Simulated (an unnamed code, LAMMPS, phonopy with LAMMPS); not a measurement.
**VMo3 (Pm-3m): what fitted potentials make of the phonons**

How near do fitted potentials come to DFT for the vibrations of VMo3 (Pm-3m)?

Main program and level: unnamed code; DFT PBE, scalar-relativistic, plane waves, PAW (first level).

The structure was built from a prototype and need not be the compound's stable phase.

## (1) The structure

The structure is cubic, space group Pm-3m (No. 221). The conventional cell has a = 3.873 Å, b = 3.873 Å, c = 3.873 Å, α = 90.00°, β = 90.00°, γ = 90.00°. V has 12 Mo at 2.74 Å nearest. Nearest to Mo lie 4 V at 2.74 Å and 8 Mo at 2.74 Å. Farther neighbours are not listed.

## (2) A probe with smearing

A cheap run with smearing and empty bands tells whether the crystal has a gap, which sets the smearing width and the k meshes later on.

Contents of input.yaml:

```yaml
crystal:
  lattice:
    - [3.87265554, 0.0, 0.0]
    - [0.0, 3.87265554, 0.0]
    - [0.0, 0.0, 3.87265554]
  atoms:
    - { symbol: V, position: [0.0, 0.0, 0.0] }
    - { symbol: Mo, position: [0.0, 0.5, 0.5] }
    - { symbol: Mo, position: [0.5, 0.0, 0.5] }
    - { symbol: Mo, position: [0.5, 0.5, 0.0] }
kpoints:
  mp_grid: { grid: [6, 6, 6] }
hamiltonian:
  xc: pbe
scf:
  occupations: { method: gaussian, width: 0.1 }
output:
  forces: true
  stress: true
  eigenvalues: true
```

On the command line:

```
$ dft run input.yaml --threads 2 --pin off --max-ram 5120MiB --backend cpu --events-out ev --progress --plain --runs-dir out
```

Numbers of over 12 decimals in the logs are rounded to 6 here.

The log of the run:

```text
Engine: dft, aarch64-unknown-linux-gnu
Pseudopotentials: kind: paw
Pseudopotential: V, paw, valence charge 13, recommended cutoff 420 eV (normal), V.paw
Pseudopotential: Mo, paw, valence charge 14, recommended cutoff 420 eV (normal), Mo.paw
Functional definition: PBE
  parameter kappa = 0.804
  parameter beta = 0.066725
  exchange = pbe_x(kappa = kappa, mu = beta*pi^2/3)
  correlation = pbe_c(beta = beta)
Crystal: 4 atoms, lattice volume = 58.080 Å³
Basis set: ecut = 420 eV, 1141 PW (Γ), exchange–correlation on 54×54×54 points (8 copies of the dense FFT grid, shifted against one another)
Bands: 33, of which v1, the nominal top of the filled ones, is band 28 counted from 1 (27 counted from 0)
Symmetry: 48 space group operations
Space group: Pm-3m (ITA 221), of the structure as read, at distance tolerance 3.9e-5 Å
k-points: 20 of 216
Non-local potential: V, projectors of the file, l = 0: 3, l = 1: 2, l = 2: 3, l = 3: 1
[...]
Σ components = -17778.717603   (vs F -17778.717603, Δ=0.00e0)
--- Forces (eV/Å), atoms counted from 1 ---
  atom   1  V      0.00000000    -0.00000000    -0.00000000
  atom   2  Mo     0.00000000    -0.00000000     0.00000000
  atom   3  Mo    -0.00000000    -0.00000000     0.00000000
  atom   4  Mo     0.00000000     0.00000000     0.00000000
  max |Σ_I F_I| component: 3.79e-29 eV/Å
--- Stress (GPa, compression-positive) ---
       17.526220      -0.000000       0.000000
       -0.000000      17.526220       0.000000
        0.000000       0.000000      17.526220
  P = ⅓ Tr σ = 17.5262 GPa (175.262 kbar)
--- Band table (eV; the first three rows and the last of 20) ---
  k-point 0: bands = [... 24 lower, 20.2524, 20.2524, 22.7985, 22.7985, 24.5984, 24.5984, 24.7810, 24.7810, ... 1 higher]
  k-point 1: bands = [... 24 lower, 20.4597, 20.4597, 22.4436, 22.8348, 22.8348, 22.8951, 23.7658, 24.1835, ... 1 higher]
  k-point 2: bands = [... 24 lower, 20.7307, 20.7307, 21.1755, 21.1755, 21.5767, 22.0006, 22.8034, 23.0420, ... 1 higher]
  k-point 19: bands = [... 24 lower, 20.0381, 20.0381, 20.4003, 20.4003, 22.1977, 22.1977, 22.1977, 22.7593, ... 1 higher]
[key lines of the parts left out:]
SCF converged after 6 iterations
Free energy (F): -17778.717603 eV
Fermi energy:    20.733377 eV
```

Run time: 0.87 s. Hardware: 2 threads of Arm Neoverse V2, shared host; peak memory 0.33 GiB.

Worked out from the results:

```
pressure          : 17.53 GPa
volume per atom   : 14.52 Å³
gap on the k-mesh : 0 eV
```

No gap opens on this mesh, so smearing is kept; the start stands at 18 GPa.

## (3) Rough relaxation

The start is far from rest, so a first relaxation with loose thresholds takes it most of the way.

input.yaml, as its differences from that of step 2:

```diff
@@ -20 +20,6 @@
   eigenvalues: true
+relax:
+  adjacent_minimum: "off"
+  f_tol: 0.05
+  max_steps: 80
+  cell: { stress_tol: 0.5 }
```

The log of the run:

```text
[...]
Crystal: 4 atoms, lattice volume = 58.080 Å³
Basis set: ecut = 420 eV, 1141 PW (Γ), exchange–correlation on 54×54×54 points (8 copies of the dense FFT grid, shifted against one another)
Bands: 33, of which v1, the nominal top of the filled ones, is band 28 counted from 1 (27 counted from 0)
Symmetry: 48 space group operations
[...]
k-points: 20 of 216
[...]
SCF iter   1: F=—  HF=-17778.720703 eV  |F-HF|=—  |Δ(HF+E_count)|=         —  Δρ=5.07e-3  dr2=1.48e-2  ethr=1.77e-3  ⟨swp⟩=4.7  Hψ=2204  notcnv=0
[...]
SCF iter   6: F=-17778.717603 eV  HF=-17778.717603 eV  |F-HF|=3.55e-8  |Δ(HF+E_count)|=   2.10e-9  Δρ=7.71e-6  dr2=4.39e-8  ethr=1.82e-10  ⟨swp⟩=6.3  Hψ=2338  notcnv=0
SCF 1 converged in 6 iterations: F = -17778.717603 eV  dr2 = 4.39e-8
[...]
P = ⅓ Tr σ = -0.3972 GPa (-3.972 kbar)
--- Band table (eV; the first three rows and the last of 20) ---
  k-point 0: bands = [... 24 lower, 18.6771, 18.6771, 20.9730, 20.9730, 22.5904, 22.5904, 22.7514, 22.7514, ... 1 higher]
  k-point 1: bands = [... 24 lower, 18.8638, 18.8638, 20.6611, 20.9475, 20.9475, 21.0608, 21.7984, 22.1873, ... 1 higher]
  k-point 2: bands = [... 24 lower, 19.0428, 19.0428, 19.5006, 19.5006, 19.8875, 20.1317, 20.9917, 21.2001, ... 1 higher]
  k-point 19: bands = [... 24 lower, 18.4950, 18.4950, 18.8227, 18.8227, 20.3189, 20.3189, 20.3189, 20.8041, ... 1 higher]
--- Relaxed structure (3 steps of the walk, 2 accepted, 1 SCFs on fresh bases) ---
  F+E_penalty+E_count = -17778.93285835 eV   max|allowed force component| = 3.123e-29 eV/Å   (the final SCF, on the basis selected at the relaxed cell)
  cell:  # Å, volume = 62.3513 Å³
    - [3.965354, 0, 0]
    - [0, 3.965354, 0]
    - [0, 0, 3.965354]
  atoms:
    - { symbol: V, position: [0, 0, 0] }
    - { symbol: Mo, position: [0, 0.500000, 0.500000] }
    - { symbol: Mo, position: [0.500000, 0, 0.500000] }
    - { symbol: Mo, position: [0.500000, 0.500000, 0] }
[key lines of the parts left out:]
SCF converged after 6 iterations
Free energy (F): -17778.932858 eV
Fermi energy:    19.084334 eV
```

Run time: 4.3 s. Hardware: 2 threads; peak memory 0.35 GiB.

The steps of the relaxation:

```csv
step,energy less that of the first step (eV),largest force component (eV/Å),pressure (GPa),volume (Å³)
1,0.0000,0.0000,17.53,58.08
2,0.0173,0.0000,-14.34,67.06
3,-0.2137,0.0000,-0.40,62.35
4*,-0.2153,0.0000,-0.40,62.35
```

Relaxation steps marked * repeat the geometry before them on a plane-wave basis chosen anew for their cell, so energy and pressure can jump there. Relaxation step 2 was tried and not accepted.

The run keeps the 48 symmetry operations that it works with, so distortions that break them were not tested.

```csv
"conventional cell, symmetrised",before,after,change
a (Å),3.873,3.965,+2.4 %
b (Å),3.873,3.965,+2.4 %
c (Å),3.873,3.965,+2.4 %
volume (Å³/atom),14.52,15.59,+7.4 %
```

Final coordinates:

```cif
data_structure
_symmetry_space_group_name_H-M 'P 1'
_symmetry_Int_Tables_number 1
_cell_length_a 3.9654
_cell_length_b 3.9654
_cell_length_c 3.9654
_cell_angle_alpha 90.000
_cell_angle_beta 90.000
_cell_angle_gamma 90.000
_cell_volume 62.35
loop_
_atom_site_label
_atom_site_type_symbol
_atom_site_fract_x
_atom_site_fract_y
_atom_site_fract_z
_atom_site_occupancy
V1 V 0.00000 0.00000 0.00000 1
Mo2 Mo 0.00000 0.50000 0.50000 1
Mo3 Mo 0.50000 0.00000 0.50000 1
Mo4 Mo 0.50000 0.50000 0.00000 1
```

Numbers from this step:

```
pressure        : -0.3972 GPa
volume per atom : 15.59 Å³
```

## (4) Relaxation

Harmonic phonons need atoms free of forces, and the cell at zero pressure is wanted, so the reference level first brings cell and atoms to rest.

input.yaml, the sections that differ from step 3:

```yaml
crystal:
  lattice:
    - [3.9653535174, 0.0, 0.0]
    - [0.0, 3.9653535174, 0.0]
    - [0.0, 0.0, 3.9653535174]
  atoms:
    - { symbol: V, position: [0.0, 0.0, 0.0] }
    - { symbol: Mo, position: [0.0, 0.5, 0.5] }
    - { symbol: Mo, position: [0.5, 0.0, 0.5] }
    - { symbol: Mo, position: [0.5, 0.5, 0.0] }
kpoints:
  mp_grid: { grid: [10, 10, 10] }
relax:
  adjacent_minimum: "off"
  f_tol: 0.005
  max_steps: 80
  cell: { stress_tol: 0.05 }
# hamiltonian, scf, output: as in step 3
```

The log of the run:

```text
[...]
Crystal: 4 atoms, lattice volume = 62.351 Å³
Basis set: ecut = 420 eV, 1213 PW (Γ), exchange–correlation on 54×54×54 points (8 copies of the dense FFT grid, shifted against one another)
Bands: 33, of which v1, the nominal top of the filled ones, is band 28 counted from 1 (27 counted from 0)
Symmetry: 48 space group operations
[...]
k-points: 56 of 1000
[...]
SCF iter   1: F=—  HF=-17778.937732 eV  |F-HF|=—  |Δ(HF+E_count)|=         —  Δρ=5.31e-3  dr2=1.57e-2  ethr=1.77e-3  ⟨swp⟩=4.3  Hψ=6082  notcnv=0
[...]
SCF iter   6: F=-17778.936113 eV  HF=-17778.936113 eV  |F-HF|=5.45e-8  |Δ(HF+E_count)|=   5.13e-9  Δρ=9.64e-6  dr2=7.00e-8  ethr=1.82e-10  ⟨swp⟩=5.8  Hψ=6360  notcnv=0
SCF 1 converged in 6 iterations: F = -17778.936113 eV  dr2 = 7.00e-8
[...]
relax step   1: F+E_penalty+E_count = -17778.93611290 eV  Δ(F+E_penalty+E_count) = +0.000e0 eV  max|allowed force component| = 2.952e-29 eV/Å  Δτ_max = 0.0000 Å  P = -0.844 GPa  Ω = 62.351 Å³  (6 SCF iters, dr2 threshold 1.00e-7 eV, accepted)
[...]
relax step   2: F+E_penalty+E_count = -17778.93504759 eV  Δ(F+E_penalty+E_count) = +1.065e-3 eV  max|allowed force component| = 1.072e-29 eV/Å  Δτ_max = 0.0000 Å  P = +1.489 GPa  Ω = 61.698 Å³  energy of the carried Pulay correction = +2.074e-4 eV  (6 SCF iters, dr2 threshold 4.00e-7 eV, rejected (line search))
[...]
relax step   4: F+E_penalty+E_count = -17778.93675290 eV  Δ(F+E_penalty+E_count) = +7.093e-5 eV  max|allowed force component| = 8.020e-30 eV/Å  Δτ_max = 0.0000 Å  P = -0.008 GPa  Ω = 62.113 Å³  stress off target by 8.09e-3 GPa  SCF on the basis re-selected at this cell (its energy is not comparable with the rows above)  (8 SCF iters)
basis re-selected at this cell: Δ(F+E_penalty+E_count) = +7.093e-5 eV, ΔP = +0.000 GPa vs the last step (what re-selecting the basis moved, of the pressure what is left beyond the Pulay correction that the steps carried, after the strain that the cell walked since its last selection, with what the two solves' SCF thresholds leave and, on support functions, any second-order correction that the steps lacked; it is no m [...]
SCF converged after 8 iterations
Free energy (F): -17778.936753 eV
[...]
Internal energy: -17778.899686 eV  (E = F + TS)
E sigma→0 (E₀):  -17778.918220 eV
Entropy (-TS):   -0.037066 eV (-9.267 meV/atom)
Fermi energy:    19.198928 eV
[...]
--- Stress (GPa, compression-positive) ---
       -0.008094       0.000000      -0.000000
        0.000000      -0.008094      -0.000000
       -0.000000      -0.000000      -0.008094
  P = ⅓ Tr σ = -0.0081 GPa (-0.081 kbar)
--- Band table (eV; the first three rows and the last of 56) ---
  k-point 0: bands = [... 24 lower, 18.7682, 18.7682, 21.0822, 21.0822, 22.7077, 22.7077, 22.8727, 22.8727, ... 1 higher]
  k-point 1: bands = [... 24 lower, 18.8362, 18.8362, 20.9658, 21.1149, 21.8332, 21.8332, 22.4203, 22.6363, ... 1 higher]
  k-point 2: bands = [... 24 lower, 19.0368, 19.0368, 20.6371, 20.6701, 20.6701, 21.2075, 21.5837, 22.0678, ... 1 higher]
  k-point 55: bands = [... 24 lower, 18.5845, 18.5845, 18.9184, 18.9184, 20.4199, 20.4199, 20.4199, 20.9036, ... 1 higher]
--- Relaxed structure (3 steps of the walk, 2 accepted, 1 SCFs on fresh bases) ---
[...]
cell:  # Å, volume = 62.1133 Å³
    - [3.960300, 0, 0]
    - [0, 3.960300, 0.0]
    - [0, 0.0, 3.960300]
  atoms:
    - { symbol: V, position: [0, 0, 0] }
    - { symbol: Mo, position: [0, 0.5, 0.5] }
    - { symbol: Mo, position: [0.5, 0, 0.5] }
    - { symbol: Mo, position: [0.5, 0.5, 0] }
```

Run time: 11 s. Hardware: 2 threads; peak memory 0.4 GiB.

The steps of the relaxation:

```csv
step,energy less that of the first step (eV),largest force component (eV/Å),pressure (GPa),volume (Å³)
1,0.0000,0.0000,-0.84,62.35
2,0.0011,0.0000,1.49,61.70
3,-0.0007,0.0000,-0.01,62.11
4*,-0.0006,0.0000,-0.01,62.11
```

Relaxation steps marked * repeat the geometry before them on a plane-wave basis chosen anew for their cell, so energy and pressure can jump there. Relaxation step 2 was tried and not accepted.

The run keeps the 48 symmetry operations that it works with, so distortions that break them were not tested.

```csv
"conventional cell, symmetrised",before,after,change
a (Å),3.965,3.960,-0.1 %
b (Å),3.965,3.960,-0.1 %
c (Å),3.965,3.960,-0.1 %
volume (Å³/atom),15.59,15.53,-0.4 %
```

Final coordinates:

```cif
data_structure
_symmetry_space_group_name_H-M 'P 1'
_symmetry_Int_Tables_number 1
_cell_length_a 3.9603
_cell_length_b 3.9603
_cell_length_c 3.9603
_cell_angle_alpha 90.000
_cell_angle_beta 90.000
_cell_angle_gamma 90.000
_cell_volume 62.11
loop_
_atom_site_label
_atom_site_type_symbol
_atom_site_fract_x
_atom_site_fract_y
_atom_site_fract_z
_atom_site_occupancy
V1 V 0.00000 0.00000 0.00000 1
Mo2 Mo 0.00000 0.50000 0.50000 1
Mo3 Mo 0.50000 0.00000 0.50000 1
Mo4 Mo 0.50000 0.50000 0.00000 1
```

Worked out from the results:

```yaml
pressure: -0.008094 GPa
volume_per_atom: 15.53 Å³
```

## (5) Tight relaxation

Linear response wants forces and stress near zero, so the relaxation is tightened. Mesh or smearing change with it, which can move the cell a little.

input.yaml, the sections that differ from step 4:

```yaml
crystal:
  lattice:
    - [3.9603003624, 0.0, 0.0]
    - [0.0, 3.9603003624, 0.0]
    - [0.0, 0.0, 3.9603003624]
  atoms:
    - { symbol: V, position: [0.0, 0.0, 0.0] }
    - { symbol: Mo, position: [0.0, 0.5, 0.5] }
    - { symbol: Mo, position: [0.5, 0.0, 0.5] }
    - { symbol: Mo, position: [0.5, 0.5, 0.0] }
scf:
  occupations: { method: methfessel_paxton, width: 0.15 }
relax:
  adjacent_minimum: "off"
  f_tol: 0.001
  max_steps: 60
  cell: { stress_tol: 0.01 }
# kpoints, hamiltonian, output: as in step 4
```

The log of the run:

```text
[...]
Crystal: 4 atoms, lattice volume = 62.113 Å³
Basis set: ecut = 420 eV, 1213 PW (Γ), exchange–correlation on 54×54×54 points (8 copies of the dense FFT grid, shifted against one another)
Bands: 33, of which v1, the nominal top of the filled ones, is band 28 counted from 1 (27 counted from 0)
Symmetry: 48 space group operations
[...]
k-points: 56 of 1000
[...]
SCF iter   1: F=—  HF=-17778.920461 eV  |F-HF|=—  |Δ(HF+E_count)|=         —  Δρ=5.30e-3  dr2=1.55e-2  ethr=1.77e-3  ⟨swp⟩=4.4  Hψ=6078  notcnv=0
[...]
SCF iter   6: F=-17778.918730 eV  HF=-17778.918730 eV  |F-HF|=5.83e-8  |Δ(HF+E_count)|=  1.02e-10  S|Δr|=    0.00e0  Δρ=9.98e-6  dr2=7.47e-8  ethr=1.82e-10  ⟨swp⟩=5.0  Hψ=6206  notcnv=0
SCF 1 converged in 6 iterations: F = -17778.918730 eV  dr2 = 7.47e-8
[...]
relax step   1: F+E_penalty+E_count = -17778.91873037 eV  Δ(F+E_penalty+E_count) = +0.000e0 eV  max|allowed force component| = 2.590e-29 eV/Å  Δτ_max = 0.0000 Å  P = -0.070 GPa  Ω = 62.113 Å³  (6 SCF iters, dr2 threshold 1.00e-7 eV, accepted)
[...]
relax step   2: F+E_penalty+E_count = -17778.91873929 eV  Δ(F+E_penalty+E_count) = -8.915e-6 eV  max|allowed force component| = 2.314e-29 eV/Å  Δτ_max = 0.0000 Å  P = +0.118 GPa  Ω = 62.060 Å³  energy of the carried Pulay correction = +1.686e-5 eV  (4 SCF iters, dr2 threshold 1.22e-8 eV, rejected (line search))
[...]
relax step   4: F+E_penalty+E_count = -17778.91873439 eV  Δ(F+E_penalty+E_count) = +6.594e-6 eV  max|allowed force component| = 7.889e-30 eV/Å  Δτ_max = 0.0000 Å  P = -0.000 GPa  Ω = 62.094 Å³  stress off target by 4.13e-5 GPa  SCF on the basis re-selected at this cell (its energy is not comparable with the rows above)  (5 SCF iters)
[...]
SCF converged after 5 iterations
Stability not checked: this state was not tested for a lower state beside it, because cold or Methfessel-Paxton smearing, or corrected tetrahedra, fill the levels in a way that the test cannot read (fill_not_monotonic; see scf.lower_state_search)
Free energy (F): -17778.918734 eV
[...]
Internal energy: -17778.915697 eV  (E = F + TS)
E sigma→0 (E₀):  -17778.917975 eV
Entropy (-TS):   -0.003037 eV (-0.759 meV/atom)
Fermi energy:    19.204182 eV
[...]
--- Stress (GPa, compression-positive) ---
       -0.000041      -0.000000       0.000000
       -0.000000      -0.000041       0.000000
        0.000000       0.000000      -0.000041
  P = ⅓ Tr σ = -0.0000 GPa (-0.000 kbar)
--- Band table (eV; the first three rows and the last of 56) ---
  k-point 0: bands = [... 24 lower, 18.7749, 18.7749, 21.0898, 21.0898, 22.7161, 22.7161, 22.8811, 22.8811, ... 1 higher]
  k-point 1: bands = [... 24 lower, 18.8429, 18.8429, 20.9733, 21.1224, 21.8414, 21.8414, 22.4286, 22.6447, ... 1 higher]
  k-point 2: bands = [... 24 lower, 19.0436, 19.0436, 20.6444, 20.6779, 20.6779, 21.2151, 21.5920, 22.0761, ... 1 higher]
  k-point 55: bands = [... 24 lower, 18.5910, 18.5910, 18.9248, 18.9248, 20.4278, 20.4278, 20.4278, 20.9121, ... 1 higher]
--- Relaxed structure (3 steps of the walk, 2 accepted, 1 SCFs on fresh bases) ---
[...]
cell:  # Å, volume = 62.0936 Å³
    - [3.959882, 0, 0.0]
    - [0, 3.959882, 0.0]
    - [0.0, 0.0, 3.959882]
  atoms:
    - { symbol: V, position: [0, 0, 0] }
    - { symbol: Mo, position: [0, 0.5, 0.5] }
    - { symbol: Mo, position: [0.5, 0, 0.5] }
    - { symbol: Mo, position: [0.5, 0.5, 0] }
```

Wall time 10 s (2 threads); peak memory 0.4 GiB; 20 s of CPU time.

Little changed from the start: no atom moved by 0.005 Å and no cell edge by 0.1 %.

Numbers from this step:

| Quantity | Value |
| --- | --- |
| pressure | -4.13e-5 GPa |
| volume per atom | 15.52 Å³ |

The pressure is down to 4.1e-5 GPa, small enough for phonons.

[end of part 1 of 4]

[Host names and launcher messages were left out of these logs when they were recorded.]

[Logs are printed without paths, hosts, clocks, repeated set-up lines and the standing remarks that a program may print on its own settings, such as how far it seeks lower states.]

[Hosts, paths, dates, database ids (printed as entryN), source tags and the programs' standing remarks are cut or masked in the printed files.]
